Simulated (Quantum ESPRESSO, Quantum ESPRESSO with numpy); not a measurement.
**What limits the mobility in KScS2 (invented, CuAu-ordered zincblende type)**

Estimate the carrier mobilities of KScS2 (invented, CuAu-ordered zincblende type) from masses, dielectric constants, phonons and deformation potentials. The cell was relaxed beforehand at this level; its volume lies 14.7 % under that of the starting entry.

Calculated with Quantum ESPRESSO 7.5; DFT PBE, scalar-relativistic, plane waves, GBRV ultrasoft pseudopotentials.

Most raw output is cut from this account.

## 1. Set-up

The structure is tetragonal, space group P-4m2 (No. 115). The conventional cell has a = 4.134 Å, b = 4.134 Å, c = 7.229 Å, α = 90.00°, β = 90.00°, γ = 90.00°. Nearest to K lie 4 S at 3.07 Å. Sc has 4 S at 2.47 Å nearest. Nearest to S lie 2 Sc at 2.47 Å and 2 K at 3.07 Å. Farther neighbours and most contacts between anions are not listed.

As a file:

```cif
data_structure
_symmetry_space_group_name_H-M 'P 1'
_symmetry_Int_Tables_number 1
_cell_length_a 4.1337
_cell_length_b 4.1337
_cell_length_c 7.2291
_cell_angle_alpha 90.000
_cell_angle_beta 90.000
_cell_angle_gamma 90.000
_cell_volume 123.53
loop_
_atom_site_label
_atom_site_type_symbol
_atom_site_fract_x
_atom_site_fract_y
_atom_site_fract_z
_atom_site_occupancy
K1 K 0.00000 0.00000 0.00000 1
Sc2 Sc 0.50000 0.50000 0.50000 1
S3 S 0.00000 0.50000 0.31399 1
S4 S 0.50000 0.00000 0.68601 1
```

## 2. Ground state

The self-consistent density of the unstrained cell, on which its band runs build.

Input file scf.in:

```
 &control
    calculation='scf',
    prefix='x',
    outdir='./tmp',
    pseudo_dir='./pseudo',
    tprnfor=.true.,
    tstress=.true.,
 /
 &system
    ibrav=0,
    nat=4,
    ntyp=3,
    ecutwfc=40.0,
    ecutrho=240.0,
    occupations='fixed',
    nbnd=18,
 /
 &electrons
    conv_thr=1.0d-12,
    mixing_beta=0.7,
    electron_maxstep=100,
 /
ATOMIC_SPECIES
 K      39.0983  K.upf
 Sc     44.9559  Sc.upf
 S      32.0600  S.upf
CELL_PARAMETERS angstrom
     4.133675339    0.000000000    0.000000000
     0.000000000    4.133675339    0.000000000
     0.000000000    0.000000000    7.229080863
ATOMIC_POSITIONS crystal
 K      0.000000000   0.000000000   0.000000000
 Sc     0.500000000   0.500000000   0.500000000
 S      0.000000000   0.500000000   0.313991545
 S      0.500000000   0.000000000   0.686008455
K_POINTS automatic
 6 6 4 0 0 0
```

Command:

```
> OMP_NUM_THREADS=1 mpirun -n 4 pw.x -nk 4 -in scf.in > scf.out
```

It took 22 s on 4 MPI ranks of Arm Neoverse V2, shared host; peak memory 0.12 GiB.

Numbers from this step:

```yaml
free_energy: -2720.6755 eV
energy_per_atom: -680.1689 eV
volume_per_atom: 30.88 Å³
pressure: -0.1277 GPa
gap_on_the_ground_state_mesh: 2.633 eV
```

At this level the gap is 2.63 eV on the k-mesh of the self-consistent run, which can miss the band edges.

## 3. Effective masses

The curvature is taken from levels at small steps around each extremum, in 13 directions and at two step lengths.

Input file bands.in:

```
 &control
  verbosity = 'high'
    calculation='bands',
    prefix='x',
    outdir='./tmp',
    pseudo_dir='./pseudo',
 /
 &system
  nbnd = 26
    ibrav=0,
    nat=4,
    ntyp=3,
    ecutwfc=40.0,
    ecutrho=240.0,
    occupations='fixed',
 /
 &electrons
  diago_full_acc = .true.
  diago_thr_init = 1.0d-9
    conv_thr=1.0d-12,
    mixing_beta=0.7,
    electron_maxstep=100,
 /
ATOMIC_SPECIES
 K      39.0983  K.upf
 Sc     44.9559  Sc.upf
 S      32.0600  S.upf
CELL_PARAMETERS angstrom
     4.133675339    0.000000000    0.000000000
     0.000000000    4.133675339    0.000000000
     0.000000000    0.000000000    7.229080863
ATOMIC_POSITIONS crystal
 K      0.000000000   0.000000000   0.000000000
 Sc     0.500000000   0.500000000   0.500000000
 S      0.000000000   0.500000000   0.313991545
 S      0.500000000   0.000000000   0.686008455
K_POINTS crystal
 212
  -0.500000000 -0.500000000 -0.500000000 1
  -0.473684205 -0.500000000 -0.500000000 1
  -0.500000000 -0.473684205 -0.500000000 1
  -0.500000000 -0.500000000 -0.453978242 1
  -0.481391923 -0.481391923 -0.500000000 1
  -0.481391923 -0.518608077 -0.500000000 1
  -0.481391923 -0.500000000 -0.467457703 1
  -0.481391923 -0.500000000 -0.532542297 1
      [... 204 more points cut here ...]
```

Command:

```
> OMP_NUM_THREADS=1 mpirun -n 4 pw.x -nk 4 -in bands.in > bands.out
```

Run time: 83 s. Hardware: 4 MPI ranks; peak memory 0.09 GiB; 5.5 min of CPU time.

Numbers from this step:

```
gap                             : 2.633 eV
least direct gap at the extrema : 2.793 eV
```

Principal masses from central differences at 0.008 and 0.03 1/Å; none where several bands meet, where no mass tensor could be fitted or where the gap at the point is too small for a parabola; 0.04 and 0.08 1/Å away from Γ, extrapolated to zero step, since the plane-wave count jumps with k. Band extrema:

| band | point | k1 | k2 | k3 | valleys in the zone | degeneracy | E - E_VBM (eV) | direct gap there (eV) | m1 (m_e) | m2 (m_e) | m3 (m_e) | DOS mass of one valley (m_e) | conductivity mass (m_e) | non-parabolicity (1/eV) |
| --- | --- | --- | --- | --- | --- | --- | --- | --- | --- | --- | --- | --- | --- | --- |
| conduction | A | -0.5 | -0.5 | -0.5 | 1 | 2 | 2.633 | 3.087 | - | - | - | - | - | - |
| conduction | Z | 0 | 0 | -0.5 | 1 | 1 | 3.113 | 3.131 | 4.45 | 4.45 | 4.65 | 4.51 | 4.51 | - |
| valence | Γ | 0 | 0 | 0 | 1 | 2 | 0 | 3.235 | - | - | - | - | - | - |
| valence | M | -0.5 | -0.5 | 0 | 1 | 1 | -0.1477 | 2.793 | 1.03 | 11.8 | 11.8 | 5.25 | 2.63 | - |

The refined gap is 2.633 eV, within a few meV of the value on the ground-state mesh.

## 4. Deformation potentials

Levels of different cells share no zero. Differences between bands need none; single edges are taken against the potential at the nuclei and a deep semicore band.

This step: DFT PBE, scalar-relativistic, plane waves, GBRV ultrasoft pseudopotentials (Quantum ESPRESSO with numpy post-processing).

Numbers from this step:

| Quantity | Value |
| --- | --- |
| modulus for uniform scaling (Voigt) | 32.4 GPa |
| conduction volume potential | 2.172 eV, from the deepest semicore band |
| valence volume potential | 2.73 eV, from the deepest semicore band |
| longitudinal constants | 50.8, 50.8, 55.7 GPa, along x, y and z of the run's Cartesian frame, ions relaxed |
| effective acoustic potentials | 2.26, 3.94 eV, electrons and holes, as the scattering model takes them: the volume part, with a shear part where a uniaxial potential or b and d were obtained; below cubic symmetry the r.m.s. over the strain directions that were run, each counted once |
| bulk modulus | 31.4 GPa |
| volume deformation potential of the gap | -0.557 eV, dE_gap/dlnV |
| pressure coefficient of the gap | 11.5 meV/GPa |

Central differences at +-0.01; hydro per unit volume strain; mean over a degenerate set; potential at the nuclei: smooth potential under a Gaussian of 0.2 Å, mean over atoms; neither reference gives absolute potentials. Deformation, by row:

| strain | band | point | kx (Å⁻¹) | ky (Å⁻¹) | kz (Å⁻¹) | dE/d(strain), from the electrostatic potential at the nuclei (eV) | the same from the deepest semicore band (eV) | lowest branch less the mean (eV) | highest branch less the mean (eV) |
| --- | --- | --- | --- | --- | --- | --- | --- | --- | --- |
| hydro | conduction | A | -0.76 | -0.76 | -0.435 | 1.541 | 2.172 | 0 | 0 |
| hydro | conduction | Z | 0 | 0 | -0.435 | 1.023 | 1.654 | - | - |
| hydro | valence | Γ | 0 | 0 | 0 | 2.098 | 2.73 | 0 | 0 |
| xx | conduction | A | -0.76 | -0.76 | -0.435 | 0.793 | 2.002 | -0.528 | 0.528 |
| xx | conduction | Z | 0 | 0 | -0.435 | 0.571 | 1.78 | - | - |
| xx | valence | Γ | 0 | 0 | 0 | 0.991 | 2.199 | -3.536 | 3.536 |
| zz | conduction | A | -0.76 | -0.76 | -0.435 | 3.035 | 2.443 | 0 | 0 |
| zz | conduction | Z | 0 | 0 | -0.435 | 1.985 | 1.393 | - | - |
| zz | valence | Γ | 0 | 0 | 0 | 4.296 | 3.704 | 0 | 0 |

One per cent more volume, by uniform scaling, moves the gap of 2.63 eV by -6 meV.

## 5. Linear response at Γ

Polar scattering is set by the two dielectric constants and the longitudinal optical modes, which linear response at the zone centre gives.

This step: DFT PBE, scalar-relativistic, plane waves, GBRV ultrasoft pseudopotentials (Quantum ESPRESSO 7.5).

Input file ph.in:

```
phonons
 &inputph
    prefix='x',
    outdir='./tmp',
    fildyn='g.dyn',
    tr2_ph=1.0d-16,
    epsil=.true.,
 /
0.000000000 0.000000000 0.000000000
```

scf.in is that of step 2.

Command:

```
> OMP_NUM_THREADS=1 mpirun -n 4 ph.x -nk 4 -in ph.in > ph.out
```

Run time: 9 min. Hardware: 4 MPI ranks; peak memory 0.15 GiB; 36 min of CPU time.

ε∞:

```
4.15 0.00 0.00
0.00 4.15 0.00
0.00 0.00 3.22
```

Born charge (rows field, columns displacement), before the sum rule (e), principal values of the symmetric part by kind of site:

| atom | atoms with these values | low | middle | high | mean |
| --- | --- | --- | --- | --- | --- |
| K1 | 1 | 0.92 | 0.92 | 1.64 | 1.16 |
| Sc2 | 1 | 1.35 | 3.52 | 3.52 | 2.80 |
| S3 | 2 | -3.43 | -1.50 | -1.02 | -1.99 |

In full for K1:

```
0.92 0.00 0.00
0.00 0.92 0.00
0.00 0.00 1.64
```

Normalised displacements of the dynamical-matrix file; no sum rule. Modes at Γ, with each element's share of the kinetic energy:

| mode | frequency (cm⁻¹) | symmetry | K % | Sc % | S % |
| --- | --- | --- | --- | --- | --- |
| 1 | 4.6 | B_2 X_3 W_2 I+R | 26 | 30 | 43 |
| 2 | 19.0 | E X_5 W_3 I+R | 28 | 30 | 42 |
| 3 | 19.0 | E X_5 W_3 I+R | 28 | 30 | 42 |
| 4 | 70.9 | E X_5 W_3 I+R | 47 | 24 | 29 |
| 5 | 70.9 | E X_5 W_3 I+R | 47 | 24 | 29 |
| 6 | 154.3 | E X_5 W_3 I+R | 26 | 1 | 73 |
| 7 | 154.3 | E X_5 W_3 I+R | 26 | 1 | 73 |
| 8 | 173.8 | B_2 X_3 W_2 I+R | 74 | 10 | 16 |
| 9 | 261.9 | A_1 X_1 W_1 R | 0 | 0 | 100 |
| 10 | 305.3 | E X_5 W_3 I+R | 0 | 45 | 55 |
| 11 | 305.3 | E X_5 W_3 I+R | 0 | 45 | 55 |
| 12 | 342.1 | B_2 X_3 W_2 I+R | 0 | 59 | 41 |

Displacements in mode 3 (19.0 cm⁻¹), the largest set to 1:
```
K1  -1.00  0.71  0.00
Sc2 -0.97  0.69  0.00
S3  -0.96  0.69  0.00
S4  -0.97  0.69  0.00
```

Displacements in mode 8 (173.8 cm⁻¹), the largest set to 1:
```
K1   0.00  0.00  1.00
Sc2  0.00  0.00 -0.35
S3   0.00  0.00 -0.37
S4   0.00  0.00 -0.37
```

The three lowest modes stand at up to 19 cm⁻¹ in size, where pure translations would give zero.

## 6. Modes, infrared intensities and the static constant

The dynamical matrix is diagonalised with the sum rule, and the modes' dipoles give the ionic part of the static constant.

Input file dynmat.in:

```
 &input
    fildyn='g.dyn',
    asr='simple',
    fileig='dynmat.eig',
    lperm=.true.,
 /
```

Command:

```
> dynmat.x -in dynmat.in > dynmat.out
```

Wall time 0.47 s (1 thread); peak memory 0.15 GiB.

Unit eigenvectors of the mass-weighted matrix after the sum rule; no LO-TO term. The modes at Γ (shares of kinetic energy by element, %):

| mode | frequency (cm⁻¹) | symmetry | K % | Sc % | S % |
| --- | --- | --- | --- | --- | --- |
| 1 | 0.0 | B_2 X_3 W_2 I+R | 26 | 30 | 43 |
| 2 | 0.0 | E X_5 W_3 I+R | 26 | 30 | 43 |
| 3 | 0.0 | E X_5 W_3 I+R | 26 | 30 | 43 |
| 4 | 68.9 | E X_5 W_3 I+R | 47 | 24 | 29 |
| 5 | 68.9 | E X_5 W_3 I+R | 47 | 24 | 29 |
| 6 | 152.6 | E X_5 W_3 I+R | 27 | 1 | 72 |
| 7 | 152.6 | E X_5 W_3 I+R | 27 | 1 | 72 |
| 8 | 173.8 | B_2 X_3 W_2 I+R | 74 | 10 | 16 |
| 9 | 261.8 | A_1 X_1 W_1 R | 0 | 0 | 100 |
| 10 | 304.6 | E X_5 W_3 I+R | 0 | 45 | 55 |
| 11 | 304.6 | E X_5 W_3 I+R | 0 | 45 | 55 |
| 12 | 342.0 | B_2 X_3 W_2 I+R | 0 | 59 | 41 |

Displacements in mode 5 (68.9 cm⁻¹), the largest set to 1:
```
K1  -0.80  1.00  0.00
Sc2  0.53 -0.66  0.00
S3   0.59  0.45  0.00
S4  -0.36 -0.74  0.00
```

Displacements in mode 12 (342.0 cm⁻¹), the largest set to 1:
```
K1   0.00  0.00 -0.01
Sc2  0.00  0.00  1.00
S3   0.00  0.00 -0.69
S4   0.00  0.00 -0.69
```

Each mode apart, no LO-TO term. Infrared lines, with heights relative to the strongest:

| position (cm⁻¹) | lines merged | label | IR intensity, relative |
| --- | --- | --- | --- |
| 69 | 2 | E X_5 W_3 I+R | 0.8 |
| 153 | 2 | E X_5 W_3 I+R | 5.6 |
| 174 | 1 | B_2 X_3 W_2 I+R | 7.4 |
| 262 | 1 | A_1 X_1 W_1 R | 0.0 |
| 305 | 2 | E X_5 W_3 I+R | 100 |
| 342 | 1 | B_2 X_3 W_2 I+R | 12 |

ε₀ (ions relaxed, fixed cell):

```
8.05 0.00 0.00
0.00 8.05 0.00
0.00 0.00 5.02
```

The highest mode in this list at Γ, 342.0 cm⁻¹, has its largest share on Sc (59 % of the kinetic energy). The strongest infrared line lies at 305 cm⁻¹ (E X_5 W_3 I+R), followed by 342 (B_2 X_3 W_2 I+R) and 174 (B_2 X_3 W_2 I+R).

## 7. Zone-centre modes with the field of longitudinal waves

Input file dynmat.in:

```
 &input
    fildyn='g.dyn',
    asr='simple',
    fileig='dynmat.eig',
    q(1)=1.0,
    q(2)=0.0,
    q(3)=0.0,
 /
```

Command:

```
> dynmat.x -in dynmat.in > dynmat.out
```

It took 0.47 s on 1 thread; peak memory 0.15 GiB.

## 8. Zone-centre modes with the field of longitudinal waves

Input file dynmat.in:

```
 &input
    fildyn='g.dyn',
    asr='simple',
    fileig='dynmat.eig',
    q(1)=0.0,
    q(2)=0.0,
    q(3)=1.0,
 /
```

Command:

```
> dynmat.x -in dynmat.in > dynmat.out
```

The job ended after 0.47 s (1 thread; peak memory 0.15 GiB).

## 9. Models fed with these numbers

The masses and dielectric data now enter closed formulas: Feynman's polaron for polar coupling.

This step: DFT PBE, scalar-relativistic, plane waves, GBRV ultrasoft pseudopotentials (Quantum ESPRESSO with numpy post-processing).

Isotropic Froehlich model, one effective LO mode; binding, v, w, mass and radius near 0 K, while the mobility takes v and w at 300 K. Polarons, by row:

| carrier | Froehlich alpha | alpha hw (meV) | Feynman binding energy (meV) | v | w | model mass v²/w² (band masses) | radius (Å) | Hellwarth mobility at 300 K (cm²/Vs) |
| --- | --- | --- | --- | --- | --- | --- | --- | --- |
| electron | 4.45 | 184 | 198 | 3.79 | 2.21 | 2.94 | 5.09 | 1.17 |
| hole | 5.64 | 233 | 259 | 4.41 | 1.91 | 5.31 | 3.36 | 0.296 |

Polar modes alone. Table of electron mobility, Hellwarth polaron by temperature:

| temperature (K) | electron mobility, Hellwarth polaron (cm²/Vs) |
| --- | --- |
| 100 | 13.8 |
| 150 | 3.74 |
| 200 | 2.02 |
| 300 | 1.17 |
| 400 | 0.93 |
| 500 | 0.826 |
| 700 | 0.727 |

Polar modes alone. The hole mobility, Hellwarth polaron by temperature:

| temperature (K) | hole mobility, Hellwarth polaron (cm²/Vs) |
| --- | --- |
| 100 | 3.89 |
| 150 | 1.01 |
| 200 | 0.525 |
| 300 | 0.296 |
| 400 | 0.241 |
| 500 | 0.22 |
| 700 | 0.204 |

Formulas: α = (e²/4πε₀ħ)(1/ε∞ − 1/ε₀)√(m/2ħω) with the density-of-states mass of one valley; Feynman's variational v and w at temperature (Ōsaka), with Hellwarth's mobility on the conductivity mass; acoustic rate ∝ D² kT g(E)/C; Brooks–Herring impurities; elastic rates added at each energy, and the polar term solved with its in-scattering on Rode's ladder of energies E ± ħω; hydrogenic level 13.6 eV · m/ε₀² on the conductivity mass.

The models took:

| Property | Result |
| --- | --- |
| masses from | DFT PBE, scalar-relativistic, plane waves, GBRV ultrasoft pseudopotentials  |
| coupling from | DFT PBE, scalar-relativistic, plane waves, GBRV ultrasoft pseudopotentials  |
| ε∞ | 3.838  |
| ε static | 7.038  |
| LO energy | 41.27 meV, effective (Hellwarth-Biaggio B) |
| longitudinal modulus | 52.5 GPa |
| potential reference | deepest semicore band  |
| electron DOS mass | 4.28 m_e, one valley and band |
| electron conductivity mass | 2.48 m_e |
| electron valleys or bands | 2  |
| hole DOS mass | 6.87 m_e, one valley and band |
| hole conductivity mass | 5.33 m_e |
| hole valleys or bands | 2  |

## 10. What came out

```
electron polaron : α = 4.45, binding 198 meV, Hellwarth mobility (polar modes) 1.17 cm²/Vs at 300 K
hole polaron     : α = 5.64, binding 259 meV, Hellwarth mobility (polar modes) 0.296 cm²/Vs at 300 K
```

In words: Both carriers couple with intermediate strength. No relaxation-time mobility is given for the electron: its polar coupling is too strong for a scattering picture. No relaxation-time mobility is given for the hole: its polar coupling is too strong for a scattering picture. The continuum model cannot tell whether a carrier traps itself on a few atoms, as holes do in many halides and oxides. The polaron radius of the hole lies under the size of the cell, where the continuum picture fails. The pressure coefficient in the table follows from the strain along each axis, since pressure strains this cell unevenly. These are closed-form models on parabolic, isotropic bands, good for trends. They leave out intervalley, optical deformation and piezoelectric scattering, so where polar coupling is weak the mobilities can be several times too high, for holes up to ten times. Semilocal functionals usually give gaps that are too small, and light masses that are too light along with them. The structure was built on a prototype and is not known to exist; its stability against other structures was not tested. Below cubic symmetry pressure strains the axes unequally, so the pressure coefficient is built from the potentials along the axes and differs from −a/B.

[Launcher and loader lines and one remark on files are left out of these logs.]

[Logs are printed without paths, hosts, clocks, repeated set-up lines and the standing remarks that a program may print on its own settings, such as how far it seeks lower states.]

[Hosts, paths, dates, database ids (printed as entryN), source tags and the programs' standing remarks are cut or masked in the printed files.]
